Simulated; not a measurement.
# Liquid (Cs,Li)F at 900 K (112 atoms): cost and accuracy of settings, part 2 of 3

One fixed geometry of liquid (Cs,Li)F at 900 K (112 atoms) is solved on a ladder of settings. A setting counts as converged where the r.m.s. difference of forces stays under 1 % of the r.m.s. force.

Kohn-Sham DFT, PBE, PAW (set soft_2), plane waves.

The cell: 22 Cs, 34 Li and 56 F. The network of bonds at the start is that of the classical potential that made the cell. The ion parameters were fitted for water, not for melts. Only the Γ point is sampled, in a cell whose shortest periodic width is 13 Å. The levels lack spin–orbit coupling.

So far. Step 6 (Support functions low): Forces differ from the reference by 0.60 meV/Å r.m.s., 0.15 % of their size, well within a tolerance of 1 %; the energy by -4.1 meV/atom. It took 2.2 min and 16 cycles; the reference's time can't be set against it, since the two runs asked for unlike analyses. Step 7 (Cutoff 300 eV): Forces differ from the reference by 13 meV/Å r.m.s., 3.4 % of their size, over a tolerance of 1 %; the energy by +328 meV/atom. The setting is coarser than the default on purpose.

**8. Charge -1 (smearing 0.025 eV, spin polarised)**

One electron is added with the atoms held, which probes the frontier levels; spin is allowed. Besides, the occupations change to fermi-dirac smearing of 0.025 eV.

File input.yaml:

```yaml
crystal:
  lattice:
    - [13.15098, 0.0, 0.0]
    - [0.0, 13.15098, 0.0]
    - [0.0, 0.0, 13.15098]
  atoms:
    [... the 112 atom lines of step 2 ...]
total_charge: -1
kpoints:
  mp_grid: { grid: [1, 1, 1] }
hamiltonian:
  xc: pbe
scf:
  occupations: { method: fermi_dirac, width: 0.025 }
  lower_state_search: "off"
output:
  forces: true
  stress: true
  populations: true
  dos:
    method: { smearing: { sigma: 0.08 } }
    de: 0.1
    projected: { site_lists: { Cs: [Cs], F: [F], Li: [Li] } }
  eigenvalues: true
  write_density: true
  write_potential: true
  volumetric_format: npy
magnetization:
  spin_polarized: true
```

Started as:

```
$ dft run input.yaml --threads 8 --pin off --max-ram 15872MiB --backend cpu --events-out ev --progress --plain --runs-dir out
```

The job ended after 22 s (8 threads of Intel Xeon Platinum 8488C (Sapphire Rapids), shared host; peak memory 5.1 GiB).

The program notes that spin was on with no starting moments.

Keys that differ from the reference: magnetization.spin_polarized = true, scf.lower_state_search = "off", scf.occupations.method = "fermi_dirac", scf.occupations.width = 0.025 and total_charge = -1.

Forces differ from the reference by 24 meV/Å r.m.s., 6.0 % of their size. It took 1.6 times the reference's time (shared host, so rough). The charged cell sits on a uniform background, and 2 levels, counted over both spins, are partly filled, with a moment of 0.00 μB; smearing, self-interaction or a start without moments can each leave the charge so.

Numbers from this run:

| Quantity | Value |
| --- | --- |
| free energy | -177117.7176 eV |
| free energy per atom | -1581.4082 eV/atom |
| SCF cycles | 17 |
| pressure | -2.099 GPa |
| r.m.s. force component | 0.3962 eV/Å |
| longest force | 1.582 eV/Å |
| Fermi energy | 5.419 eV |
| levels partly filled by over 2 per cent | 2 |
| spilling of the projection | 0.00676 |

Length of the force by element and coordination:

```
element  coordination  atoms  mean length of the force (eV/Å)  spread  least   most
     Cs           all     22                            0.696   0.352  0.210   1.39
     Cs             4      1                            0.243       0  0.243  0.243
     Cs             5     10                            0.714   0.315  0.324   1.21
     Cs             6      6                            0.664   0.155  0.391  0.885
     Cs             7      4                            0.641   0.472  0.210   1.39
     Cs             8      1                             1.38       0   1.38   1.38
      F           all     56                            0.691   0.242  0.264   1.58
      F             3      6                            0.519    0.11  0.383  0.704
      F             4     17                            0.750   0.211  0.398   1.08
      F             5     26                            0.712   0.264  0.269   1.58
      F             6      7                            0.620   0.232  0.264  0.959
     Li           all     34                            0.485   0.200  0.127   1.08
     Li             3     12                            0.564   0.252  0.223   1.08
     Li             4     14                            0.434   0.158  0.127  0.724
     Li             5      8                            0.454   0.127  0.341  0.729
```

Löwdin charges by element and coordination (they lack the spilled electrons, 0.042 e an atom on average):

| element | coordination | atoms | mean charge (e) | spread | least | most |
| --- | --- | --- | --- | --- | --- | --- |
| Cs | all | 22 | 0.913 | 0.0175 | 0.879 | 0.951 |
| Cs | 4 | 1 | 0.908 | 0 | 0.908 | 0.908 |
| Cs | 5 | 10 | 0.910 | 0.012 | 0.889 | 0.927 |
| Cs | 6 | 6 | 0.902 | 0.0182 | 0.879 | 0.925 |
| Cs | 7 | 4 | 0.926 | 0.0103 | 0.912 | 0.94 |
| Cs | 8 | 1 | 0.951 | 0 | 0.951 | 0.951 |
| F | all | 56 | -0.762 | 0.0123 | -0.796 | -0.733 |
| F | 3 | 6 | -0.761 | 0.0069 | -0.773 | -0.754 |
| F | 4 | 17 | -0.763 | 0.0106 | -0.784 | -0.744 |
| F | 5 | 26 | -0.762 | 0.013 | -0.796 | -0.735 |
| F | 6 | 7 | -0.761 | 0.0158 | -0.784 | -0.733 |
| Li | all | 34 | 0.773 | 0.0108 | 0.748 | 0.793 |
| Li | 3 | 12 | 0.773 | 0.011 | 0.748 | 0.791 |
| Li | 4 | 14 | 0.775 | 0.012 | 0.754 | 0.793 |
| Li | 5 | 8 | 0.770 | 0.007 | 0.763 | 0.785 |

States in the cell by windows of 1 eV, zero at the Fermi level; the larger projections on atomic orbitals stand beside the total:

```
from (eV)  to (eV)  total up  total down    F p  Li s  Cs p  Cs s
      -18      -12       0.0         0.0    0.0   0.0   0.0   0.0
      -12      -11      10.9        10.9    0.8   0.1  20.7   0.2
      -11      -10      40.7        40.7    3.9   0.4  76.3   0.4
      -10       -9      14.3        14.3    1.4   0.1  26.9   0.1
       -9       -8       0.0         0.0    0.0   0.0   0.0   0.0
       -8       -7       2.1         2.1    3.9   0.2   0.0   0.0
       -7       -6      65.4        65.4  123.5   2.6   1.9   0.7
       -6       -5      89.3        89.3  170.7   1.0   3.8   0.7
       -5       -4      11.3        11.3   21.6   0.1   0.5   0.1
       -4       -1       0.0         0.0    0.0   0.0   0.0   0.0
       -1        0       0.6         0.6    0.0   0.3   0.0   0.7
        0        1       3.0         3.0    0.2   1.0   0.1   3.1
        1        2      15.9        15.9    1.2   7.8   0.4   9.4
        2        3      28.8        28.8    1.4  10.5   0.3   7.4
        3        4      30.2        30.2    1.1   8.8   0.2   4.4
```

The curve was stored every 0.100 eV, coarse against its broadening of 0.08 eV, so these counts are rough.

Between -26 and -18 eV lie 156 more states.

The stored curve holds about 625 of the 693 electrons; the rest, give or take the few that broadening carries across the Fermi level, lie in deeper levels below its range.

The levels nearest the highest filled one (over half full), pooled over k-points and spins:

```
level less the highest filled one (eV)  occupation
                               -0.0756           1
                               -0.0756           1
                               -0.0668           1
                               -0.0668           1
                                     0           1
                                     0           1
                                  4.71         0.5
                                  4.71         0.5
                                  5.44           0
                                  5.44           0
                                  5.58           0
                                  5.58           0
```

Valence density in the ac plane at fractional y = 0.516, with atoms of Cs and Li and F within 0.2 Å of it. It is the smooth field of the valence electrons, not physical close to the nuclei.

Ten steps, logarithmic in the rise over the least value, from '0' (0.00 × 1e0 e/Å³) to '9' (9.80 × 1e0 e/Å³), each cell a mean:
```
0122210000000000000122210000000000000
0011000000000000000000000000011000000
0000000000000000001111000000111100000
0000000000000000011221000000111000000
0001110001233210011211000000000000000
0012210013688621000100000000000001100
1011111013799731000000000000000133332
2100026632455310001100000000002355554
3100048840111000134532000000012453355
2112223310000001269974115530012455554
1257752100000000258974138850001234432
1379973100000000124431014420000011110
0257752100000000000000012343100000000
0012210012332101220000025897410010000
0000000013564211321000025897411476200
0000000013554211111000012453211586200
0000000001221100000000001111000011000
0000000000000000000000112210000011100
0000000000122100000001123321001245421
0000000002455420000000122221001478742
0000000112577521000011111110001356631
0000015531344310001256631100000122210
0122224420111000001489952100000000000
0233321000000000001368742000000000000
```
Columns run along a (13.2 Å), rows up along c (13.2 Å). Atoms in or near the plane, at fractional coordinates: Cs at (0.92, 0.64), Li at (0.88, 0.36), Li at (0.18, 0.65), Li at (0.67, 0.56), F at (0.58, 0.05), F at (0.51, 0.58), F at (0.10, 0.51), F at (0.70, 0.41), F at (0.32, 0.73).

Electrostatic potential energy in the ac plane at fractional y = 0.516, with atoms of Cs and Li and F within 0.2 Å of it. With pseudopotentials it is smooth inside the atoms' cores, unlike the true potential.

Ten even steps from '0' (-27 eV) to '9' (8 eV), each cell a mean:
```
9998999999999999999999999999999999999
9888899999999999988999999999999999999
9888899999999999888888899999999999999
9999999999999999888778899999999999999
9999999999999999988788899999999999999
9999999999411599988888999999999998889
8999988888200399999999999999999875567
7899863368866899999999999999998521124
6899840038999999998799998899997312222
7999976578999999950028874368998522213
9974479999999999960028840037898865457
9920029999999999998899875468999988889
9973379999999998889999999889999999999
9999999999999987557899997102999877899
9999999999548987557899996001897412689
9999999999768998888999999879997301689
9999999999999999999999999999998777889
9999999999999999999999888888999999999
9999999999999999999998876778999987899
9999998999965999999998877778999920289
9999887789711799999999988888999963599
9999863258988999999975699999999999999
9999874468999999999810059999999999999
9999988889999999999941289999999999999
```
Columns run along a (13.2 Å; values clipped at the 3rd and 97th percentile), rows up along c (13.2 Å). Atoms in or near the plane, at fractional coordinates: Cs at (0.92, 0.64), Li at (0.88, 0.36), Li at (0.18, 0.65), Li at (0.67, 0.56), F at (0.58, 0.05), F at (0.51, 0.58), F at (0.10, 0.51), F at (0.70, 0.41), F at (0.32, 0.73).

**9. All settings compared**

Differences are against the plane-wave reference (Kohn-Sham DFT, PBE, PAW (set soft_2), plane waves), whose r.m.s. force component is 0.399 eV/Å. Energies are set beside the reference only for runs with its functional, potentials and electron count. The program adds a Pulay correction for the finite basis to its stress, so pressure follows the cutoff otherwise than in a code without one. Times are for 8 threads of Intel Xeon Platinum 8488C (Sapphire Rapids), shared host. The reference's time includes grids, which some other runs skip.

```
                                          run  Δ force, r.m.s. (meV/Å)  share of r.m.s. force (%)  Δ energy (meV/atom)  Δ pressure (GPa)  Δ gap (eV)  cycles     time  host memory (GiB)
                                    reference                        -                          -                    -                 -           -       9     14 s                3.2
                              functional BLYP                     35.8                       8.97                    -             0.757      0.0798       9     12 s                3.2
                        dispersion D3(BJ)+ATM                     6.58                       1.65                    -            -0.820           0       9     13 s                3.2
                   functional r2SCAN (500 eV)                     29.8                       7.48                    -             -1.12       0.634      10     30 s                6.2
                        support functions low                    0.596                      0.149                -4.07            0.0052     -7.0e-4      16  2.2 min                7.4
                                cutoff 300 eV                     13.4                       3.36                  328           -0.0171     -0.0011      10    9.3 s                2.1
charge -1 (smearing 0.025 eV, spin polarised)                     24.0                       6.01                    -                 -           -      17     22 s                5.1
```

**10. The reference in detail**

The comparisons rest on this run, so its electronic structure is set out here.

Length of the force by element:

| element | coordination | atoms | mean length of the force (eV/Å) | spread | least | most |
| --- | --- | --- | --- | --- | --- | --- |
| Cs | all | 22 | 0.704 | 0.355 | 0.185 | 1.46 |
| F | all | 56 | 0.688 | 0.249 | 0.223 | 1.61 |
| Li | all | 34 | 0.495 | 0.209 | 0.128 | 1.11 |

Löwdin charges by element (they lack the spilled electrons, 0.041 e an atom on average):

```csv
element,coordination,atoms,mean charge (e),spread,least,most
Cs,all,22,0.940,0.0124,0.921,0.974
F,all,56,-0.761,0.0122,-0.794,-0.732
Li,all,34,0.780,0.012,0.756,0.802
```

States in the cell by windows of 1 eV, zero at the Fermi level; the larger projections on atomic orbitals stand beside the total:

```csv
from (eV),to (eV),total,F p,Cs p
-14,-8,0.0,0.0,0.0
-8,-7,3.9,0.1,3.7
-7,-6,35.3,1.5,33.2
-6,-5,86.6,4.2,81.3
-5,-4,6.2,0.3,5.8
-4,-3,0.0,0.0,0.0
-3,-2,25.6,24.0,0.3
-2,-1,165.1,156.6,2.7
-1,0,143.1,137.0,3.2
0,1,2.3,2.2,0.0
1,4,0.0,0.0,0.0
4,5,2.0,0.0,0.0
```

With fixed occupations the program's Fermi level is the highest filled level; weight inside the gap is the broadening of levels at its edges.

Between -26 and -14 eV lie 156 more states.

The stored curve holds about 624 of the 692 electrons; the rest, give or take the few that broadening carries across the Fermi level, lie in deeper levels below its range.

The levels nearest the highest filled one (over half full), pooled over k-points and spins:

```
level less the highest filled one (eV)  occupation
                                -0.151           2
                                -0.108           2
                               -0.0944           2
                               -0.0656           2
                                -0.033           2
                                     0           2
                                  4.69           0
                                  5.41           0
                                  5.57           0
                                  5.68           0
                                  5.84           0
                                  5.91           0
```

Valence density in the ac plane at fractional y = 0.516, with atoms of Cs and Li and F within 0.2 Å of it. It is the smooth field of the valence electrons, not physical close to the nuclei.

Ten steps, logarithmic in the rise over the least value, from '0' (0.00 × 1e0 e/Å³) to '9' (9.80 × 1e0 e/Å³), each cell a mean:
```
0122210000000000000123210000000000000
0011000000000000000000000000011000000
0000000000000000001111000000111100000
0000000000000000011221000000111000000
0001110001233210011211000000000000000
0012210013688621000100000000000001100
1011111013799731000000000000000133332
2100026632455310001100000000002355554
3100048840111000134532000000012453355
2112223310000001269974115530012455554
1257752100000000258974138850001234432
1379973100000000124431014420000011110
0257752100000000000000012343100000000
0012210012332101220000025897410010000
0000000013564211321000025897411476200
0000000013554211111000012453211586200
0000000001221100000000001111000011000
0000000000000000000000112210000011100
0000000000122100000001123321001245421
0000000002455420000000122221001478742
0000000112577521000011111110001356631
0000015531344310001256631100000122210
0122224420111000001489952100000000000
0233321000000000001368742000000000000
```
Columns run along a (13.2 Å), rows up along c (13.2 Å). Atoms in or near the plane, at fractional coordinates: Cs at (0.92, 0.64), Li at (0.88, 0.36), Li at (0.18, 0.65), Li at (0.67, 0.56), F at (0.58, 0.05), F at (0.51, 0.58), F at (0.10, 0.51), F at (0.70, 0.41), F at (0.32, 0.73).

Electrostatic potential energy in the ac plane at fractional y = 0.516, with atoms of Cs and Li and F within 0.2 Å of it. With pseudopotentials it is smooth inside the atoms' cores, unlike the true potential.

Ten even steps from '0' (-27 eV) to '9' (8 eV), each cell a mean:
```
9998999999999999999999999999999999999
9888899999999999888999999999999999999
9888899999999999888888899999999999999
9999999999999999887778889999999999999
9999999999999999988778899999999999999
9999999999411599988888899999999998889
8999988888200399999999999999999875567
7899863368866899999999999999998521124
6899840038999999998799998899997312222
7999976578999999950028874368998522213
9974479999999999960028840037898865457
9920029999999999998899875468999988889
9973379999999998889999999889999999999
9999999999999987557899997102999877899
9999999999548987557899996001897412689
9999999999768998888999999879997301689
9999999999999999999999999999998777889
9999999999999999999999888888999999999
9999999999999999999998876778999987899
9999998999965999999998877778999920289
9999887789711799999999988888999963599
9999863258988999999975699999999999999
9999874468999999999810059999999999999
9999988889999999999941289999999999999
```
Columns run along a (13.2 Å; values clipped at the 3rd and 97th percentile), rows up along c (13.2 Å). Atoms in or near the plane, at fractional coordinates: Cs at (0.92, 0.64), Li at (0.88, 0.36), Li at (0.18, 0.65), Li at (0.67, 0.56), F at (0.58, 0.05), F at (0.51, 0.58), F at (0.10, 0.51), F at (0.70, 0.41), F at (0.32, 0.73).

Mean Löwdin charges: Cs +0.94, F -0.76, Li +0.78 e (they miss 0.67 % of the electrons, so they add up to more than the cell's charge).

(Part 2 of 3 ends here.)

[Logs are printed without paths, hosts, clocks, repeated set-up lines and the standing remarks that a program may print on its own settings, such as how far it seeks lower states.]

[Hosts, paths, dates, database ids (printed as entryN), source tags and the programs' standing remarks are cut or masked in the printed files.]
